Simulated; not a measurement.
**Anharmonic phonons and stability of CsPbCl3 (Pm-3m)**

Wanted: self-consistent phonon frequencies, thermal pressure and a stability verdict for CsPbCl3.

Program: an electronic-structure code. Level of theory: DFT LDA, scalar-relativistic, plane waves, PAW; PAW set soft_1. Results are calculated unless marked as measured.

**1. Set-up**

It takes space group Pm-3m (No. 221, cubic). Conventional cell: a = 5.605 Å, b = 5.605 Å, c = 5.605 Å, α = 90.00°, β = 90.00°, γ = 90.00°. Cs has 12 Cl at 3.96 Å nearest. Nearest to Pb lie 6 Cl at 2.80 Å. Nearest to Cl lie 2 Pb at 2.80 Å and 4 Cs at 3.96 Å. Farther neighbours and most contacts between anions are not listed.

Structure file:

```cif
data_structure
_symmetry_space_group_name_H-M 'P 1'
_symmetry_Int_Tables_number 1
_cell_length_a 5.6050
_cell_length_b 5.6050
_cell_length_c 5.6050
_cell_angle_alpha 90.000
_cell_angle_beta 90.000
_cell_angle_gamma 90.000
_cell_volume 176.09
loop_
_atom_site_label
_atom_site_type_symbol
_atom_site_fract_x
_atom_site_fract_y
_atom_site_fract_z
_atom_site_occupancy
Cs1 Cs 0.00000 0.00000 0.00000 1
Pb2 Pb 0.50000 0.50000 0.50000 1
Cl3 Cl 0.50000 0.50000 0.00000 1
Cl4 Cl 0.00000 0.50000 0.50000 1
Cl5 Cl 0.50000 0.00000 0.50000 1
```

**2. Probe on a coarse mesh**

A cheap single point shows whether the cell is a metal or an insulator and how far it is from rest; that sets the k-mesh and the occupations of what follows.

Contents of input.yaml:

```yaml
crystal:
  lattice:
    - [5.605, 0.0, 0.0]
    - [0.0, 5.605, 0.0]
    - [0.0, 0.0, 5.605]
  atoms:
    - { symbol: Cs, position: [0.0, 0.0, 0.0] }
    - { symbol: Pb, position: [0.5, 0.5, 0.5] }
    - { symbol: Cl, position: [0.5, 0.5, 0.0] }
    - { symbol: Cl, position: [0.0, 0.5, 0.5] }
    - { symbol: Cl, position: [0.5, 0.0, 0.5] }
kpoints:
  mp_grid: { grid: [4, 4, 4] }
hamiltonian:
  xc: lda
  pseudopotentials: { kind: paw, paw: { folder: soft_1 }, xc_functional: pbe }
scf:
  occupations: { method: gaussian, width: 0.1 }
  lower_state_search: "off"
output:
  forces: true
  stress: true
  eigenvalues: true
```

On the command line:

```
$ dft run input.yaml --threads 18 --pin off --max-ram 92160MiB --backend cuda --events-out ev --progress --plain --runs-dir out --max-vram 78GiB
```

Numbers of over 12 decimals in the logs are rounded to 6 here.

What it wrote:

```text
Engine: dft, aarch64-unknown-linux-gnu
Pseudopotentials: kind: paw
Pseudopotential: Cs, paw, valence charge 9, recommended cutoff 420 eV (normal), soft_1/Cs.paw
Pseudopotential: Pb, paw, valence charge 14, recommended cutoff 420 eV (normal), soft_1/Pb.paw
Pseudopotential: Cl, paw, valence charge 7, recommended cutoff 420 eV (normal), soft_1/Cl.paw
Functional definition: SPW92
  exchange = slater_x
  correlation = pw_c
device memory: the entry about to start is reckoned to put 1.4 GiB on a device that reports 179.2 GiB free (of which the cap on the GPU budget leaves the run 78.0 GiB)
GPU FFT provider: cuFFT
GPU libraries: cuBLAS 13.8.1, cuFFT 12.4.0, cuSOLVER 12.3.2
GPU matrix products: emulated (plane waves: as basis.precision tells), large ones in fixed point in workspaces of 1.00 GiB
Crystal: 5 atoms, lattice volume = 176.087 Å³
Basis set: ecut = 420 eV, 3407 PW (Γ)
Bands: 27, of which v1, the nominal top of the filled ones, is band 22 counted from 1 (21 counted from 0)
Symmetry: 48 space group operations
Space group: Pm-3m (ITA 221), of the structure as read, at distance tolerance 5.6e-5 Å
k-points: 10 of 64
Non-local potential: Cs, projectors of the file, l = 0: 3, l = 1: 2, l = 2: 2, l = 3: 2
Non-local potential: Pb, projectors of the file, l = 0: 2, l = 1: 2, l = 2: 2, l = 3: 1
Non-local potential: Cl, projectors of the file, l = 0: 2, l = 1: 2, l = 2: 1
PAW form: soft (Blöchl's): semilocal exchange-correlation on the pseudo side does not see the compensation charge
PAW frozen core: Cs, regenerated for the run's functional, and the local potential with it (the file was generated under x = pbe(κ = 0.804, μ = 0.219515), c = pbe(β = 0.066725))
PAW frozen core: Pb, regenerated for the run's functional, and the local potential with it (the file was generated under x = pbe(κ = 0.804, μ = 0.219515), c = pbe(β = 0.066725))
PAW frozen core: Cl, regenerated for the run's functional, and the local potential with it (the file was generated under x = pbe(κ = 0.804, μ = 0.219515), c = pbe(β = 0.066725))
PAW one-centre angular grid: Cs, 194 points (default); XC on 64 Gauss nodes
PAW one-centre angular grid: Pb, 590 points (default); XC on 64 Gauss nodes
PAW one-centre angular grid: Cl, 110 points (default); XC on 64 Gauss nodes
Initial density: superposition of atomic densities (chi_scale 0.1, normalization cell, long waves kept (reshape's long-wave potential 0.01 eV rms))
Initial wavefunctions: pseudopotential atomic-orbital guess
GPU buffer pool allocated for 64000 grid points (all kernels)
GPU transforms: local potential and band sums: pruned to the plane-wave sphere, on 40×40×40
Functional: x = slater, c = lda
SCF iter   1: F=—  HF=-20249.771728 eV  |F-HF|=—  |Δ(HF+E_count)|=         —  Δρ=2.39e-2  dr2=2.26e0  ethr=3.10e-3  ⟨swp⟩=6.6  Hψ=1344  notcnv=0
preconditioner: auto → Resta (q_TF=auto, 2.165 Å⁻¹)  ε∞=3.1  [insulator: Δε(μ)=1.432 eV  Ē_g=12.553 eV  σ=0.100 eV  W_gap=1.00  n_scr=26 (ndim 8)  ℏωp=18.1 eV  f_vac=0.014  D(μ)=0.00/eV (n_scr^D=0)  ε∞_Penn≈3.1]
SCF iter   2: F=—  HF=-20248.984985 eV  |F-HF|=—  |Δ(HF+E_count)|=   7.87e-1  Δρ=1.07e-2  dr2=6.75e-1  ethr=3.10e-3  ⟨swp⟩=3.3  Hψ=580  notcnv=0  defer=10
SCF iter   3: F=—  HF=-20248.643708 eV  |F-HF|=—  |Δ(HF+E_count)|=   3.41e-1  Δρ=3.13e-3  dr2=5.25e-2  ethr=1.53e-3  ⟨swp⟩=4.1  Hψ=906  notcnv=0  defer=10
SCF iter   4: F=—  HF=-20248.619241 eV  |F-HF|=—  |Δ(HF+E_count)|=   2.45e-2  Δρ=1.11e-3  dr2=3.49e-3  ethr=1.19e-4  ⟨swp⟩=2.6  Hψ=490  notcnv=0  defer=10
SCF iter   5: F=—  HF=-20248.618762 eV  |F-HF|=—  |Δ(HF+E_count)|=   4.78e-4  Δρ=1.74e-4  dr2=6.17e-5  ethr=7.93e-6  ⟨swp⟩=2.6  Hψ=448  notcnv=0  defer=10
SCF iter   6: F=—  HF=-20248.618758 eV  |F-HF|=—  |Δ(HF+E_count)|=   3.90e-6  Δρ=1.97e-5  dr2=7.98e-7  ethr=1.40e-7  ⟨swp⟩=2.0  Hψ=376  notcnv=0  defer=10
SCF iter   7: F=-20248.618759 eV  HF=-20248.618759 eV  |F-HF|=2.22e-8  |Δ(HF+E_count)|=   8.76e-7  Δρ=4.25e-6  dr2=3.13e-8  ethr=2.27e-10  ⟨swp⟩=14.7  Hψ=1767  notcnv=0
SCF 1 converged in 7 iterations: F = -20248.618759 eV  dr2 = 3.13e-8
  greatest PAW one-centre occupation: 0.983 electrons in one spin orbital (limit 2), on the Pb atom at site 1 (counted from 0), in its partial waves of l = 2
SCF converged after 7 iterations
Free energy (F): -20248.618759 eV
Harris-Foulkes:  -20248.618759 eV  (|F-HF|=2.22e-8)
Internal energy: -20248.618759 eV  (E = F + TS)
E sigma→0 (E₀):  -20248.618759 eV
Fermi energy:    4.670731 eV
--- Per-component energies (eV) ---
  E_band       = -244.165647
  E_kinetic    = 892.982115
  E_local      = -2614.266796  (includes V_loc(G=0)·N_el)
  E_nonlocal   = 433.093342
  E_hartree    = 978.629558
  E_xc         = -702.045309
  E_vxc        = -625.554955  (∫ρ·V_xc dr)
  E_paw        = -16857.577109  (= ΣΔE_a)
  E_vpaw       = -287.684755  (= ΣTr[D̂ρ^β])
  E_aug_tail   = 0.000333  (compensation charges beyond the density's cutoff)
  E_ewald      = -2380.199303
  E_core_change = 0.764411  (= ΣΔE_core)
  E_smearing   = -0.000000  (= −TS)
  E_closure    = 0.000000  (closes the sum)
  Σ components = -20248.618759   (vs F -20248.618759, Δ=0.00e0)
--- Forces (eV/Å), atoms counted from 1 ---
  atom   1  Cs    -0.00000000     0.00000000     0.00000000
  atom   2  Pb     0.00000000     0.00000000    -0.00000000
  atom   3  Cl     0.00000000     0.00000000     0.00000000
  atom   4  Cl     0.00000000    -0.00000000     0.00000000
  atom   5  Cl     0.00000000     0.00000000    -0.00000000
  max |Σ_I F_I| component: 2.58e-24 eV/Å
--- Stress (GPa, compression-positive) ---
       -1.112469       0.000000      -0.000000
        0.000000      -1.112469       0.000000
       -0.000000       0.000000      -1.112469
  P = ⅓ Tr σ = -1.1125 GPa (-11.125 kbar)
--- Band table (eV; the first three rows and the last of 10) ---
  k-point 0: bands = [... 18 lower, 1.2301, 1.3425, 1.3425, 1.3425, 6.8025, 7.8622, 7.8622, 8.8223, ... 1 higher]
  k-point 1: bands = [... 18 lower, 1.1771, 1.2842, 1.2842, 1.4175, 7.3442, 8.2215, 8.2856, 8.4755, ... 1 higher]
  k-point 2: bands = [... 18 lower, 1.1257, 1.2245, 1.2245, 2.1426, 6.6794, 8.2220, 8.8177, 8.9888, ... 1 higher]
  k-point 9: bands = [... 18 lower, 1.6758, 1.6758, 1.6758, 3.8027, 5.5451, 5.5451, 5.5451, 8.5987, ... 1 higher]
```

Wall time 0.85 s (1 × NVIDIA GB200 with 18 threads of Arm Neoverse V2, shared host); peak memory 1.1 GiB; 1.7 s of CPU time.

In the SCF lines HF is the Harris–Foulkes energy and dr2 the Hartree energy of the density residual, in eV; the loop may stop once dr2 is under the threshold and the program's other checks hold. Hψ counts applications of the Hamiltonian.

Numbers from this step:

| Property | Result |
| --- | --- |
| pressure | -1.112 GPa |
| gap on the k-mesh | 1.742 eV |
| volume per atom | 35.22 Å³/atom |

The start is under -1.1 GPa at this level and looks like an insulator or semiconductor on this mesh.

**3. Relaxation**

Phonons are second derivatives about a minimum, so cell and atoms are relaxed first, inside the symmetry of the start.

input.yaml, the sections that differ from step 2:

```yaml
kpoints:
  mp_grid: { grid: [6, 6, 6] }
scf:
  occupations: { method: gaussian, width: 0.02 }
  lower_state_search: "off"
relax:
  adjacent_minimum: "off"
  f_tol: 0.005
  max_steps: 80
  cell: { stress_tol: 0.05 }
# crystal, hamiltonian, output: as in step 2
```

What it wrote:

```text
[...]
Crystal: 5 atoms, lattice volume = 176.087 Å³
Basis set: ecut = 420 eV, 3407 PW (Γ)
Bands: 27, of which v1, the nominal top of the filled ones, is band 22 counted from 1 (21 counted from 0)
Symmetry: 48 space group operations
[...]
k-points: 20 of 216
[...]
SCF iter   1: F=—  HF=-20249.797768 eV  |F-HF|=—  |Δ(HF+E_count)|=         —  Δρ=2.39e-2  dr2=2.27e0  ethr=3.10e-3  ⟨swp⟩=7.2  Hψ=2784  notcnv=0
[...]
SCF iter   2: F=—  HF=-20249.008759 eV  |F-HF|=—  |Δ(HF+E_count)|=   7.89e-1  Δρ=1.07e-2  dr2=6.71e-1  ethr=3.10e-3  ⟨swp⟩=3.4  Hψ=1151  notcnv=0  defer=20
[...]
SCF iter   7: F=-20248.643125 eV  HF=-20248.643125 eV  |F-HF|=4.80e-9  |Δ(HF+E_count)|=   6.61e-7  Δρ=4.06e-6  dr2=2.43e-8  ethr=2.27e-10  ⟨swp⟩=15.1  Hψ=3594  notcnv=0
SCF 1 converged in 7 iterations: F = -20248.643125 eV  dr2 = 2.43e-8
[...]
relax step   1: F+E_penalty+E_count = -20248.64312494 eV  Δ(F+E_penalty+E_count) = +0.000e0 eV  max|allowed force component| = 1.682e-25 eV/Å  Δτ_max = 0.0000 Å  P = -1.204 GPa  Ω = 176.087 Å³  (7 SCF iters, dr2 threshold 1.00e-7 eV, accepted)
[...]
Crystal: 5 atoms, lattice volume = 170.739 Å³
Basis set: ecut = 420 eV, 3287 PW (Γ)
[...]
iter 1 solved again at ethr=4.68e-6 eV; its pass at ethr=3.10e-3 eV (dr2=2.06e-3 eV) is discarded
[...]
SCF iter   2: F=—  HF=-20248.671133 eV  |F-HF|=—  |Δ(HF+E_count)|=   7.31e-4  Δρ=4.06e-4  dr2=5.52e-4  ethr=4.68e-6  ⟨swp⟩=2.5  Hψ=768  notcnv=0
[...]
SCF iter   5: F=-20248.670831 eV  HF=-20248.670831 eV  |F-HF|=2.13e-8  |Δ(HF+E_count)|=   1.43e-7  Δρ=4.27e-6  dr2=3.35e-8  ethr=1.14e-9  ⟨swp⟩=9.7  Hψ=2862  notcnv=0
SCF 2 converged in 5 iterations: F = -20248.670831 eV  dr2 = 3.35e-8
relax step   2: F+E_penalty+E_count = -20248.67083112 eV  Δ(F+E_penalty+E_count) = -2.771e-2 eV  max|allowed force component| = 2.861e-25 eV/Å  Δτ_max = 0.0000 Å  P = -0.414 GPa  Ω = 170.739 Å³  energy of the carried Pulay correction = +3.136e-4 eV  (5 SCF iters, dr2 threshold 5.00e-7 eV, accepted)
[...]
Crystal: 5 atoms, lattice volume = 168.067 Å³
[...]
SCF iter   5: F=-20248.674178 eV  HF=-20248.674178 eV  |F-HF|=7.09e-9  |Δ(HF+E_count)|=   4.49e-8  Δρ=2.25e-6  dr2=8.68e-9  ethr=9.72e-10  ⟨swp⟩=8.4  Hψ=2886  notcnv=0
SCF 3 converged in 5 iterations: F = -20248.674178 eV  dr2 = 8.68e-9
relax step   3: F+E_penalty+E_count = -20248.67417760 eV  Δ(F+E_penalty+E_count) = -3.346e-3 eV  max|allowed force component| = 9.263e-26 eV/Å  Δτ_max = 0.0000 Å  P = +0.039 GPa  Ω = 168.067 Å³  energy of the carried Pulay correction = +4.750e-4 eV  (5 SCF iters, dr2 threshold 4.28e-7 eV, accepted)
[...]
SCF iter   1: F=—  HF=-20248.673711 eV  |F-HF|=—  |Δ(HF+E_count)|=         —  Δρ=4.36e-5  dr2=5.21e-7  ethr=1.06e-8  ⟨swp⟩=4.2  Hψ=4971  notcnv=0
[...]
SCF iter   2: F=—  HF=-20248.673711 eV  |F-HF|=—  |Δ(HF+E_count)|=   2.80e-8  Δρ=2.15e-5  dr2=1.07e-7  ethr=1.18e-9  ⟨swp⟩=2.0  Hψ=940  notcnv=0
[...]
SCF iter   4: F=-20248.673711 eV  HF=-20248.673711 eV  |F-HF|=1.46e-11  |Δ(HF+E_count)|=  5.35e-10  Δρ=1.38e-7  dr2=4.57e-11  ethr=1.00e-12  ⟨swp⟩=5.5  Hψ=3133  notcnv=0
SCF 4 converged in 4 iterations: F = -20248.673711 eV  dr2 = 4.57e-11
relax step   4: F+E_penalty+E_count = -20248.67371102 eV  Δ(F+E_penalty+E_count) = +4.666e-4 eV  max|allowed force component| = 2.309e-27 eV/Å  Δτ_max = 0.0000 Å  P = +0.038 GPa  Ω = 168.067 Å³  stress off target by 3.76e-2 GPa  SCF on the basis re-selected at this cell (its energy is not comparable with the rows above)  (4 SCF iters)
basis re-selected at this cell: Δ(F+E_penalty+E_count) = +4.666e-4 eV, ΔP = -0.001 GPa vs the last step (what re-selecting the basis moved, of the pressure what is left beyond the Pulay correction that the steps carried, after the strain that the cell walked since its last selection, with what the two solves' SCF thresholds leave and, on support functions, any second-order correction that the steps lacked; it is no m [...]
SCF converged after 4 iterations
Free energy (F): -20248.673711 eV
[...]
Internal energy: -20248.673711 eV  (E = F + TS)
E sigma→0 (E₀):  -20248.673711 eV
Fermi energy:    5.297015 eV
[...]
--- Stress (GPa, compression-positive) ---
        0.037576       0.000000       0.000000
        0.000000       0.037576       0.000000
        0.000000       0.000000       0.037576
  P = ⅓ Tr σ = 0.0376 GPa (0.376 kbar)
--- Band table (eV; the first three rows and the last of 20) ---
  k-point 0: bands = [... 18 lower, 1.5671, 1.7051, 1.7051, 1.7051, 7.2794, 8.2313, 8.2313, 9.2191, ... 1 higher]
  k-point 1: bands = [... 18 lower, 1.5387, 1.6722, 1.6722, 1.7150, 7.5688, 8.4370, 8.4480, 9.3192, ... 1 higher]
  k-point 2: bands = [... 18 lower, 1.4868, 1.6024, 1.6024, 2.1216, 8.0157, 8.5108, 8.9510, 9.0396, ... 1 higher]
  k-point 19: bands = [... 18 lower, 2.0530, 2.0530, 2.0530, 4.5308, 6.0635, 6.0635, 6.0635, 9.0733, ... 1 higher]
--- Relaxed structure (3 steps of the walk, 3 accepted, 1 SCFs on fresh bases) ---
  F+E_penalty+E_count = -20248.67371102 eV   max|allowed force component| = 2.309e-27 eV/Å   (the final SCF, on the basis selected at the relaxed cell)
  cell:  # Å, volume = 168.0674 Å³
    - [5.518587, 0, 0]
    - [0, 5.518587, 0]
    - [0, 0, 5.518587]
  atoms:
    - { symbol: Cs, position: [0, 0, 0] }
    - { symbol: Pb, position: [0.5, 0.5, 0.5] }
    - { symbol: Cl, position: [0.5, 0.5, 0] }
    - { symbol: Cl, position: [0, 0.5, 0.5] }
    - { symbol: Cl, position: [0.5, 0, 0.5] }
```

Wall time 2.9 s (1 × NVIDIA GB200 with 18 threads); peak memory 1.1 GiB; 5.5 s of CPU time.

Step by step:

```tsv
step	energy less that of the first step (eV)	largest force component (eV/Å)	pressure (GPa)	volume (Å³)
1	0.0000	0.0000	-1.20	176.09
2	-0.0277	0.0000	-0.41	170.74
3	-0.0311	0.0000	0.04	168.07
4*	-0.0306	0.0000	0.04	168.07
```

Relaxation steps marked * repeat the geometry before them on a plane-wave basis chosen anew for their cell, so energy and pressure can jump there.

The run keeps the 48 symmetry operations that it works with, so distortions that break them were not tested.

```tsv
conventional cell, symmetrised	before	after	change
a (Å)	5.605	5.519	-1.5 %
b (Å)	5.605	5.519	-1.5 %
c (Å)	5.605	5.519	-1.5 %
volume (Å³/atom)	35.22	33.61	-4.6 %
```

The relaxed structure:

```cif
data_structure
_symmetry_space_group_name_H-M 'P 1'
_symmetry_Int_Tables_number 1
_cell_length_a 5.5186
_cell_length_b 5.5186
_cell_length_c 5.5186
_cell_angle_alpha 90.000
_cell_angle_beta 90.000
_cell_angle_gamma 90.000
_cell_volume 168.07
loop_
_atom_site_label
_atom_site_type_symbol
_atom_site_fract_x
_atom_site_fract_y
_atom_site_fract_z
_atom_site_occupancy
Cs1 Cs 0.00000 0.00000 0.00000 1
Pb2 Pb 0.50000 0.50000 0.50000 1
Cl3 Cl 0.50000 0.50000 0.00000 1
Cl4 Cl 0.00000 0.50000 0.50000 1
Cl5 Cl 0.50000 0.00000 0.50000 1
```

Numbers from this step:

```yaml
pressure: 0.03758 GPa
gap_on_the_k_mesh: 1.533 eV
volume_per_atom: 33.61 Å³/atom
```

The relaxation ends with a pressure of 0.04 GPa.

**4. Relaxing to small residual forces and stress**

The thresholds are tightened for a last relaxation ahead of the phonons, and where mesh or smearing change with them the cell follows.

input.yaml, the sections that differ from step 3:

```yaml
crystal:
  lattice:
    - [5.5185865967, 0.0, 0.0]
    - [0.0, 5.5185865967, 0.0]
    - [0.0, 0.0, 5.5185865967]
  atoms:
    - { symbol: Cs, position: [0.0, 0.0, 0.0] }
    - { symbol: Pb, position: [0.5, 0.5, 0.5] }
    - { symbol: Cl, position: [0.5, 0.5, 0.0] }
    - { symbol: Cl, position: [0.0, 0.5, 0.5] }
    - { symbol: Cl, position: [0.5, 0.0, 0.5] }
scf:
  occupations: { method: fixed }
  lower_state_search: "off"
relax:
  adjacent_minimum: "off"
  f_tol: 0.001
  max_steps: 60
  cell: { stress_tol: 0.01 }
# kpoints, hamiltonian, output: as in step 3
```

What it wrote:

```text
[...]
Crystal: 5 atoms, lattice volume = 168.067 Å³
Basis set: ecut = 420 eV, 3287 PW (Γ)
Bands: 27, of which v1, the nominal top of the filled ones, is band 22 counted from 1 (21 counted from 0)
Symmetry: 48 space group operations
[...]
k-points: 20 of 216
[...]
--- Relaxed structure (2 steps of the walk, 2 accepted, 1 SCFs on fresh bases) ---
[...]
cell:  # Å, volume = 168.2261 Å³
    - [5.520323, 0, 0]
    - [0, 5.520323, 0]
    - [0, 0, 5.520323]
  atoms:
    - { symbol: Cs, position: [0, 0, 0] }
    - { symbol: Pb, position: [0.500000, 0.500000, 0.500000] }
    - { symbol: Cl, position: [0.500000, 0.500000, 0] }
    - { symbol: Cl, position: [0, 0.500000, 0.500000] }
    - { symbol: Cl, position: [0.500000, 0, 0.500000] }
[key lines of the parts left out:]
SCF converged after 5 iterations
Free energy (F): -20248.673732 eV
Fermi energy:    4.515565 eV
P = ⅓ Tr σ = 0.0096 GPa (0.096 kbar)
```

The job ended after 2.6 s (1 × NVIDIA GB200 with 18 threads; peak memory 1.1 GiB; 4.1 s of CPU time).

Little changed from the start: no atom moved by 0.005 Å and no cell edge by 0.1 %.

This step gave:

```
pressure          : 0.009579 GPa
gap on the k-mesh : 1.537 eV
volume per atom   : 33.65 Å³/atom
```

The residual pressure is 0.0096 GPa, small enough for phonons.

[end of part 1 of 2]

[Logs are printed without paths, hosts, clocks, repeated set-up lines and the standing remarks that a program may print on its own settings, such as how far it seeks lower states.]

[Hosts, paths, dates, database ids (printed as entryN), source tags and the programs' standing remarks are cut or masked in the printed files.]

[A step with changed settings may run another functional than the one named; its input shows which.]
